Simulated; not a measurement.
**Simulated STM of Cu(110)-(3x1)-Pb surface alloy**

Aim: Tersoff-Hamann images and vacuum spectra of Cu(110)-(3x1)-Pb surface alloy.

Main program and level: unnamed code; plane-wave DFT, PBE, built-in PAW, in the first sound run; inputs show where later runs differ.

Most raw output is cut from this account.

### 1. The starting structure

The cell holds 15 atoms: 14 Cu and 1 Pb. Its edges and angles: a = 3.610 Å, b = 7.658 Å, c = 22.629 Å, α = 90.0°, β = 90.0°, γ = 90.0°. Vacuum lies along c.

### 2. Relaxing the slab

The structure is relaxed first, because levels and dipoles at a surface follow the positions of the outer atoms.

File input.yaml:

```yaml
crystal:
  lattice:
    - [3.61, 0.0, 0.0]
    - [0.0, 7.6579664403, 0.0]
    - [0.0, 0.0, 22.6293109602]
  atoms:
    - { symbol: Cu, position: [0.0, 0.0, 0.3756190374] }
    - { symbol: Cu, position: [0.0, 0.33333333, 0.3756190374] }
    - { symbol: Cu, position: [0.0, 0.66666667, 0.3756190374] }
    - { symbol: Cu, position: [0.5, 0.16666667, 0.4320205665] }
    - { symbol: Cu, position: [0.5, 0.5, 0.4320205665] }
    - { symbol: Cu, position: [0.5, 0.83333333, 0.4320205665] }
    - { symbol: Cu, position: [0.0, 0.0, 0.4884220956] }
    - { symbol: Cu, position: [0.0, 0.33333333, 0.4884220956] }
    - { symbol: Cu, position: [0.0, 0.66666667, 0.4884220956] }
    - { symbol: Cu, position: [0.5, 0.16666667, 0.5448236246] }
    - { symbol: Cu, position: [0.5, 0.5, 0.5448236246] }
    - { symbol: Cu, position: [0.5, 0.83333333, 0.5448236246] }
    - { symbol: Cu, position: [0.0, 0.0, 0.6012251537] }
    - { symbol: Cu, position: [0.0, 0.33333333, 0.6012251537] }
    - { symbol: Pb, position: [0.0, 0.66666667, 0.6243809626] }
kpoints:
  mp_grid: { grid: [8, 4, 1] }
hamiltonian:
  xc: pbe
scf:
  occupations: { method: fermi_dirac, width: 0.1 }
  convergence: { dr2_threshold: 1.0e-08 }
efield:
  axis: 3
  dipole_correction: true
  ramp_position: 0.97
  ramp_width: 0.06
relax:
  f_tol: 0.015
  max_steps: 90
  constraints: [{ sites: [0, 1, 2, 3, 4, 5] }]
output:
  write_potential: true
  write_density: true
  volumetric_format: npy
```

Run with:

```
$ dft run input.yaml --threads 4 --pin off --max-ram 12288MiB --backend cpu --events-out ev --progress --plain --runs-dir out
```

It took 2.6 min on 4 threads of Intel Xeon Platinum 8488C (Sapphire Rapids), shared host; peak memory 2.8 GiB; 10 min of CPU time.

Step by step:

```
step  energy less that of the first step (eV)  largest force component (eV/Å)
   1                                   0.0000                          0.6653
   2                                  -0.1009                          0.2477
   3                                  -0.1246                          0.0667
   4                                  -0.1267                          0.0051
```

The run keeps the 4 symmetry operations that it works with, so distortions that break them were not tested.

The atoms that moved most (Å):

```
atom     dx      dy      dz  length
Pb15  0.000   0.000   0.229   0.229
Cu13  0.000   0.040  -0.065   0.077
Cu14  0.000  -0.040  -0.065   0.077
Cu11  0.000   0.003   0.050   0.050
Cu12  0.000  -0.003   0.050   0.050
 Cu9  0.000   0.000   0.046   0.046
Cu10  0.000   0.000   0.022   0.022
 Cu8  0.000   0.010  -0.007   0.012
```

Numbers from this step:

```
energy at zero smearing        : -104654.1070 eV
work function, upper face      : 4.119 eV
work function, lower face      : 4.447 eV
dipole along the normal        : 0.05022 e·Å
step between the vacuum levels : -0.3287 eV
```

The relaxation took 4 steps and lowered the energy by 0.13 eV; the largest force on the free atoms ends at 0.0051 eV/Å.

The work function of the upper face is 4.12 eV.

### 3. Band densities for the images

This step: plane-wave DFT, PBE, built-in PAW; Tersoff-Hamann images.

In the Tersoff-Hamann model the current follows the density of the states between the Fermi level and the bias, at the tip's place. That density is a faint tail, so the mesh is dense, empty bands are added and converged tightly, and narrow windows give the spectrum.

File input.yaml:

```yaml
crystal:
  lattice:
    - [3.61, 0.0, 0.0]
    - [0.0, 7.6579664403, 0.0]
    - [0.0, 0.0, 22.6293109602]
  atoms:
    - { symbol: Cu, position: [0.0, 1.7e-09, 0.3756190374] }
    - { symbol: Cu, position: [0.0, 0.3333333317, 0.3756190374] }
    - { symbol: Cu, position: [0.0, 0.6666666667, 0.3756190374] }
    - { symbol: Cu, position: [0.5, 0.1666666667, 0.4320205665] }
    - { symbol: Cu, position: [0.5, 0.5000000017, 0.4320205665] }
    - { symbol: Cu, position: [0.5, 0.8333333317, 0.4320205665] }
    - { symbol: Cu, position: [0.0, -0.0013027349, 0.4881171869] }
    - { symbol: Cu, position: [0.0, 0.3346360683, 0.4881171869] }
    - { symbol: Cu, position: [0.0, 0.6666666667, 0.4904718006] }
    - { symbol: Cu, position: [0.5, 0.1666666667, 0.5457743012] }
    - { symbol: Cu, position: [0.5, 0.5004121339, 0.5470276872] }
    - { symbol: Cu, position: [0.5, 0.8329211994, 0.5470276872] }
    - { symbol: Cu, position: [0.0, 0.0052177431, 0.5983311991] }
    - { symbol: Cu, position: [0.0, 0.3281155903, 0.5983311991] }
    - { symbol: Pb, position: [0.0, 0.6666666667, 0.6345161079] }
kpoints:
  mp_grid: { grid: [16, 8, 1] }
hamiltonian:
  xc: pbe
scf:
  occupations: { method: fermi_dirac, width: 0.05 }
  convergence: { dr2_threshold: 1.0e-09 }
  n_extra_bands: 30
efield:
  axis: 3
  dipole_correction: true
  ramp_position: 0.97
  ramp_width: 0.06
output:
  band_densities:
    - { e_range: [-0.3, 0] }
    - { e_range: [-1.0, 0] }
    - { e_range: [-2.0, 0] }
    - { e_range: [0, 0.3] }
    - { e_range: [0, 1.0] }
    - { e_range: [0, 2.0] }
    - { e_range: [-2.0, -1.8] }
    - { e_range: [-1.8, -1.6] }
    - { e_range: [-1.6, -1.4] }
    - { e_range: [-1.4, -1.2] }
    - { e_range: [-1.2, -1.0] }
    - { e_range: [-1.0, -0.8] }
    - { e_range: [-0.8, -0.6] }
    - { e_range: [-0.6, -0.4] }
    - { e_range: [-0.4, -0.2] }
    - { e_range: [-0.2, 0.0] }
    - { e_range: [0.0, 0.2] }
    - { e_range: [0.2, 0.4] }
    - { e_range: [0.4, 0.6] }
    - { e_range: [0.6, 0.8] }
    - { e_range: [0.8, 1.0] }
    - { e_range: [1.0, 1.2] }
    - { e_range: [1.2, 1.4] }
    - { e_range: [1.4, 1.6] }
    - { e_range: [1.6, 1.8] }
    - { e_range: [1.8, 2.0] }
  band_residual_tolerance: 0.0001
  dos: { projected: true, e_range: [-5, 4] }
  write_potential: true
  write_density: true
  volumetric_format: npy
```

Wall time 3.8 min (4 threads); peak memory 5.8 GiB.

This step gave:

```
energy at zero smearing        : -104654.1310 eV
work function, upper face      : 4.104 eV
work function, lower face      : 4.449 eV
dipole along the normal        : 0.05263 e·Å
decay constant at -0.3 V       : 1.081 Å⁻¹
decay constant at -1 V         : 1.125 Å⁻¹
decay constant at -2 V         : 1.157 Å⁻¹
decay constant at +0.3 V       : 1.055 Å⁻¹
decay constant at +1 V         : 1.043 Å⁻¹
decay constant at +2 V         : 0.9067 Å⁻¹
step between the vacuum levels : -0.3445 eV
```

Tip height over the top atom over a1 and a2. Constant current at the density 6.422e-04 e/Å^3, sample bias +1 V.

Ten even steps from '0' (1.68 Å) to '9' (2.94 Å):
```
5555444433322223334444555
6666555544433334445555666
7777666655544445556666777
8877777666655556666777778
8888887777666666777788888
9999888887777777788888999
9999998888777777888899999
9999999888887788888999999
9999999988888888889999999
9999999888887788888999999
9999998888777777888899999
9999888887777777788888999
8888887777666666777788888
8877777666655556666777778
7777666655544445556666777
6666555544433334445555666
5555444433322223334444555
4444433322211112223334444
3333332221111111122233333
3332222111000000111222233
2222221110000000011122222
2222211100000000001112222
2222211100000000001112222
2222221110000000011122222
3332222111000000111222233
3333332221111111122233333
4444433322211112223334444
```
Columns: a1 from 0 to 0.96; rows upwards: a2 from 0 to 0.963.

Tip height over the top atom over a1 and a2. Constant current at the density 3.028e-05 e/Å^3, sample bias +1 V.

Ten even steps from '0' (3.45 Å) to '9' (4.30 Å):
```
5555554444444444444455555
6666665555555555555566666
7777766666666666666667777
8887777777766667777777788
8888888877777777778888888
9999988888888888888889999
9999999988888888889999999
9999999999888888999999999
9999999999888888999999999
9999999999888888999999999
9999999988888888889999999
9999988888888888888889999
8888888877777777778888888
8887777777766667777777788
7777766666666666666667777
6666665555555555555566666
5555554444444444444455555
4444433333332233333334444
3333322222211112222223333
2222221111111111111122222
1111111100000000001111111
1111110000000000000011111
1111110000000000000011111
1111111100000000001111111
2222221111111111111122222
3333322222211112222223333
4444433333332233333334444
```
Columns: a1 from 0 to 0.96; rows upwards: a2 from 0 to 0.963.

Tip height over the top atom over a1 and a2. Constant current at the density 1.219e-04 e/Å^3, sample bias +2 V.

Ten even steps from '0' (3.46 Å) to '9' (4.35 Å):
```
4443333333222222333333344
5555444444444444444444555
6666665555555555555566666
7777776666666666666677777
8888887777777777777788888
9988888888888888888888889
9999999999888888999999999
9999999999999999999999999
9999999999999999999999999
9999999999999999999999999
9999999999888888999999999
9988888888888888888888889
8888887777777777777788888
7777776666666666666677777
6666665555555555555566666
5555444444444444444444555
4443333333222222333333344
3332222222111111222222233
2222211111110011111112222
1111111100000000001111111
1111110000000000000011111
1111110000000000000011111
1111110000000000000011111
1111110000000000000011111
1111111100000000001111111
2222211111110011111112222
3332222222111111222222233
```
Columns: a1 from 0 to 0.96; rows upwards: a2 from 0 to 0.963.

Tip height over the top atom over a1 and a2. Constant current at the density 2.184e-05 e/Å^3, sample bias -1 V.

Values in Å, 12 rows by 16 columns, each cell a mean:
```
3.87 3.87 3.85 3.84 3.82 3.79 3.78 3.76 3.76 3.77 3.78 3.80 3.82 3.84 3.86 3.87
4.12 4.11 4.10 4.09 4.07 4.05 4.03 4.02 4.02 4.02 4.03 4.05 4.07 4.09 4.11 4.11
4.28 4.28 4.27 4.26 4.24 4.22 4.20 4.19 4.19 4.19 4.21 4.23 4.24 4.26 4.27 4.28
4.36 4.36 4.35 4.33 4.31 4.30 4.28 4.27 4.27 4.27 4.29 4.30 4.32 4.34 4.35 4.36
4.34 4.33 4.32 4.31 4.29 4.27 4.26 4.25 4.25 4.25 4.26 4.28 4.30 4.32 4.33 4.34
4.22 4.22 4.21 4.19 4.17 4.15 4.14 4.12 4.12 4.13 4.14 4.16 4.18 4.20 4.21 4.22
4.01 4.01 4.00 3.98 3.96 3.94 3.92 3.91 3.91 3.92 3.93 3.95 3.97 3.99 4.00 4.01
3.75 3.74 3.73 3.71 3.69 3.67 3.65 3.64 3.63 3.64 3.66 3.68 3.70 3.72 3.74 3.74
3.49 3.48 3.47 3.45 3.43 3.41 3.39 3.38 3.38 3.38 3.40 3.42 3.44 3.46 3.48 3.49
3.37 3.36 3.35 3.34 3.31 3.29 3.28 3.26 3.26 3.27 3.28 3.30 3.32 3.34 3.36 3.37
3.40 3.40 3.39 3.37 3.35 3.33 3.31 3.30 3.29 3.30 3.32 3.34 3.36 3.38 3.39 3.40
3.59 3.58 3.57 3.55 3.53 3.51 3.49 3.48 3.48 3.48 3.50 3.52 3.54 3.56 3.58 3.59
```
Columns: a1 from 0 to 0.96; rows upwards: a2 from 0 to 0.963.

Density over a1 and a2. Constant height 4 Å over the top atom, sample bias +1 V.

Values in units of 1e-5 e/Å³, 12 rows by 16 columns, each cell a mean:
```
2.8 2.8 2.7 2.7 2.5 2.4 2.4 2.3 2.3 2.3 2.4 2.5 2.6 2.7 2.8 2.8
4.0 4.0 3.9 3.7 3.6 3.4 3.3 3.2 3.2 3.2 3.3 3.5 3.6 3.8 3.9 4.0
5.2 5.1 5.0 4.8 4.6 4.4 4.2 4.1 4.1 4.1 4.3 4.5 4.7 4.9 5.0 5.1
5.8 5.8 5.6 5.4 5.2 4.9 4.7 4.6 4.6 4.6 4.8 5.0 5.2 5.5 5.7 5.8
5.6 5.6 5.4 5.2 5.0 4.7 4.6 4.4 4.4 4.5 4.6 4.8 5.1 5.3 5.5 5.6
4.7 4.6 4.5 4.4 4.2 4.0 3.8 3.7 3.7 3.8 3.9 4.0 4.2 4.4 4.6 4.7
3.5 3.4 3.3 3.2 3.1 3.0 2.9 2.8 2.8 2.8 2.9 3.0 3.1 3.3 3.4 3.5
2.4 2.4 2.3 2.2 2.2 2.1 2.0 1.9 1.9 2.0 2.0 2.1 2.2 2.3 2.3 2.4
1.7 1.6 1.6 1.6 1.5 1.4 1.4 1.4 1.4 1.4 1.4 1.5 1.5 1.6 1.6 1.7
1.4 1.4 1.3 1.3 1.2 1.2 1.2 1.1 1.1 1.1 1.2 1.2 1.3 1.3 1.3 1.4
1.5 1.4 1.4 1.4 1.3 1.3 1.2 1.2 1.2 1.2 1.2 1.3 1.3 1.4 1.4 1.4
1.9 1.9 1.9 1.8 1.7 1.7 1.6 1.6 1.6 1.6 1.6 1.7 1.8 1.8 1.9 1.9
```
Columns: a1 from 0 to 0.96; rows upwards: a2 from 0 to 0.963.

Local density of states 4 A over the top atom against energy, zero at the Fermi level; values in e/(Å³ eV):

```
energy (eV)  mean over the cell  over Pb (atom 15)  over Cu (atom 13)
      -1.90              6.1e-6             1.4e-5             4.5e-6
      -1.70              9.3e-6             2.6e-5             3.9e-6
      -1.50              4.9e-6             1.3e-5             2.6e-6
      -1.30              3.4e-6             7.4e-6             2.3e-6
      -1.10              5.6e-6             5.3e-6             6.1e-6
      -0.90              7.6e-6             1.6e-5             4.7e-6
      -0.70              1.0e-5             3.0e-5             4.4e-6
      -0.50              2.3e-5             5.7e-5             1.1e-5
      -0.30              3.2e-5             7.9e-5             1.6e-5
      -0.10              3.5e-5             8.7e-5             1.8e-5
       0.10              1.7e-5             3.7e-5             1.2e-5
       0.30              4.2e-5             8.8e-5             2.7e-5
       0.50              3.8e-5             7.5e-5             2.9e-5
       0.70              1.7e-5             2.9e-5             1.3e-5
       0.90              3.7e-5             6.7e-5             2.5e-5
       1.10              3.6e-5             4.7e-5             3.8e-5
       1.30              7.7e-5             1.7e-4             4.4e-5
       1.50              6.8e-5             1.6e-4             3.5e-5
       1.70              5.4e-5             1.1e-4             3.8e-5
       1.90              2.2e-4             4.4e-4             1.3e-4
```

States from -1 to 0 eV. Planar mean of the window's density against height over the top atom:

```
height over the top atom (Å)  planar mean of the window's density (e/Å³)
                        1.50                                     0.00465
                        1.75                                     0.00288
                        2.00                                     0.00174
                        2.25                                     0.00103
                        2.50                                      6.0e-4
                        2.75                                      3.5e-4
                        3.00                                      2.0e-4
                        3.25                                      1.2e-4
                        3.50                                      6.7e-5
                        3.75                                      3.8e-5
                        4.00                                      2.2e-5
                        4.25                                      1.2e-5
                        4.50                                      7.0e-6
                        4.75                                      4.0e-6
                        5.00                                      2.3e-6
                        5.25                                      1.3e-6
                        5.50                                      7.2e-7
                        5.75                                      4.1e-7
                        6.00                                      2.3e-7
                        6.25                                      1.3e-7
                        6.50                                      7.3e-8
                        6.75                                      4.1e-8
```

Projected DOS per atom over height of the atomic layer and energy from the Fermi level. Layers: Cu3 Cu3 Cu3 Cu3 Cu2 Pb from below.

Ten even steps from '0' (0.05 states/eV) to '9' (7.30 states/eV), each cell a mean:
```
000000
000000
000000
000000
000000
000000
000000
000000
000001
000000
000001
000001
100000
954340
744570
534460
445541
353440
132320
023210
012100
000000
```
Columns: height of the atomic layer (Å) from 8.5 to 14.4 (not evenly spaced); rows upwards: energy from the Fermi level (eV) from -4.97 to 3.92.

Band density in the cb plane at fractional x = 0.000, with atoms of Cu and Pb within 0.2 Å of it.

Values in Å⁻³, 11 rows by 16 columns, each cell a mean:
```
0.00 0.00 0.03 0.01 0.01 0.04 0.00 0.03 0.01 0.00 0.00 0.00 0.00 0.00 0.00 0.00
0.00 0.00 0.01 0.00 0.00 0.01 0.00 0.01 0.01 0.01 0.00 0.00 0.00 0.00 0.00 0.00
0.00 0.00 0.01 0.01 0.01 0.02 0.00 0.01 0.01 0.01 0.00 0.00 0.00 0.00 0.00 0.00
0.00 0.01 0.08 0.03 0.01 0.12 0.01 0.01 0.01 0.01 0.00 0.00 0.00 0.00 0.00 0.00
0.00 0.01 0.02 0.01 0.01 0.02 0.00 0.01 0.01 0.01 0.00 0.00 0.00 0.00 0.00 0.00
0.00 0.00 0.01 0.00 0.00 0.01 0.00 0.01 0.01 0.01 0.00 0.00 0.00 0.00 0.00 0.00
0.00 0.00 0.02 0.01 0.01 0.04 0.00 0.02 0.01 0.00 0.00 0.00 0.00 0.00 0.00 0.00
0.00 0.00 0.05 0.02 0.01 0.08 0.00 0.06 0.02 0.00 0.00 0.00 0.00 0.00 0.00 0.00
0.00 0.00 0.01 0.00 0.00 0.01 0.00 0.01 0.01 0.00 0.00 0.00 0.00 0.00 0.00 0.00
0.00 0.00 0.01 0.00 0.00 0.01 0.00 0.01 0.01 0.00 0.00 0.00 0.00 0.00 0.00 0.00
0.00 0.00 0.05 0.02 0.01 0.07 0.00 0.06 0.02 0.00 0.00 0.00 0.00 0.00 0.00 0.00
```
Columns run along c (16.0 Å, from fractional 0.26 to 0.97 of the cell), rows up along b (7.7 Å). Atoms in or near the plane, at fractional coordinates: Cu at (0.38, 0.00), Cu at (0.38, 0.33), Cu at (0.38, 0.67), Cu at (0.49, 0.00), Cu at (0.49, 0.33), Cu at (0.49, 0.67), Cu at (0.60, 0.01), Cu at (0.60, 0.33), Pb at (0.63, 0.67).

Band density in the cb plane at fractional x = 0.000, with atoms of Cu and Pb within 0.2 Å of it.

Ten steps, logarithmic in the rise over the least value, from '0' (0.00 × 1e-1 Å⁻³) to '9' (8.16 × 1e-1 Å⁻³), each cell a mean:
```
00012458741136874212687432100000000000000000
00012334321123442111243322100000000000000000
00012222211112222111223332110000000000000000
00012222211112221112233333211000000000000000
00012233211122332112222233321000000000000000
00012346521124663112222333332100000000000000
00012359841136995212213432332100000000000000
00012358731125884212212432332100000000000000
00012334321123442112222223321100000000000000
00012222211112222112233333321000000000000000
00012222211112221112223332210000000000000000
00012233211122322111233322110000000000000000
00012346531124663212465322100000000000000000
00013469851137985213798532100000000000000000
00012458741136874213797431100000000000000000
00012334321123432112453321000000000000000000
00011222211112221112222221000000000000000000
00011222211112221112222221000000000000000000
00012223211122222112333221000000000000000000
00012346531124653213575321100000000000000000
00013469851137985213798432100000000000000000
```
Columns run along c (16.0 Å, from fractional 0.26 to 0.97 of the cell), rows up along b (7.7 Å). Atoms in or near the plane, at fractional coordinates: Cu at (0.38, 0.00), Cu at (0.38, 0.33), Cu at (0.38, 0.67), Cu at (0.49, 0.00), Cu at (0.49, 0.33), Cu at (0.49, 0.67), Cu at (0.60, 0.01), Cu at (0.60, 0.33), Pb at (0.63, 0.67).

Band density in the cb plane at fractional x = 0.000, with atoms of Cu and Pb within 0.2 Å of it.

Values in units of 1e0 Å⁻³, 11 rows by 16 columns, each cell a mean:
```
0.0 0.1 2.3 0.8 0.2 1.8 0.1 1.3 0.5 0.0 0.0 0.0 0.0 0.0 0.0 0.0
0.0 0.0 0.1 0.0 0.0 0.1 0.0 0.1 0.1 0.0 0.0 0.0 0.0 0.0 0.0 0.0
0.0 0.0 0.6 0.2 0.1 0.5 0.0 0.0 0.0 0.1 0.0 0.0 0.0 0.0 0.0 0.0
0.0 0.1 5.7 2.0 0.3 4.1 0.1 0.0 0.0 0.1 0.0 0.0 0.0 0.0 0.0 0.0
0.0 0.0 0.7 0.3 0.1 0.5 0.0 0.0 0.0 0.1 0.0 0.0 0.0 0.0 0.0 0.0
0.0 0.0 0.1 0.0 0.0 0.0 0.0 0.1 0.1 0.0 0.0 0.0 0.0 0.0 0.0 0.0
0.0 0.1 2.0 0.7 0.2 1.6 0.1 1.2 0.5 0.0 0.0 0.0 0.0 0.0 0.0 0.0
0.0 0.1 4.8 1.7 0.4 3.4 0.1 3.4 1.4 0.0 0.0 0.0 0.0 0.0 0.0 0.0
0.0 0.0 0.2 0.1 0.0 0.1 0.0 0.2 0.1 0.0 0.0 0.0 0.0 0.0 0.0 0.0
0.0 0.0 0.2 0.1 0.0 0.1 0.0 0.1 0.1 0.0 0.0 0.0 0.0 0.0 0.0 0.0
0.0 0.1 4.5 1.6 0.3 3.2 0.1 3.3 1.3 0.0 0.0 0.0 0.0 0.0 0.0 0.0
```
Columns run along c (16.0 Å, from fractional 0.26 to 0.97 of the cell), rows up along b (7.7 Å). Atoms in or near the plane, at fractional coordinates: Cu at (0.38, 0.00), Cu at (0.38, 0.33), Cu at (0.38, 0.67), Cu at (0.49, 0.00), Cu at (0.49, 0.33), Cu at (0.49, 0.67), Cu at (0.60, 0.01), Cu at (0.60, 0.33), Pb at (0.63, 0.67).

By hand: a state at energy E under a flat barrier decays with κ = 0.512 √(barrier in eV) Å⁻¹. For the window at +0.3 V the mean barrier is 4.10 − (+0.15) = 3.95 eV, so κ = 1.02 Å⁻¹ for states at the zone centre; the fit gives 1.05 Å⁻¹. It is larger, as for states with momentum along the surface, which decay faster.

Over the biases and setpoints the corrugation runs from 0.83 to 1.5 Å.

[end of part 1 of 2]

[Logs are printed without paths, hosts, clocks, repeated set-up lines and the standing remarks that a program may print on its own settings, such as how far it seeks lower states.]

[Hosts, paths, dates, database ids (printed as entryN), source tags and the programs' standing remarks are cut or masked in the printed files.]
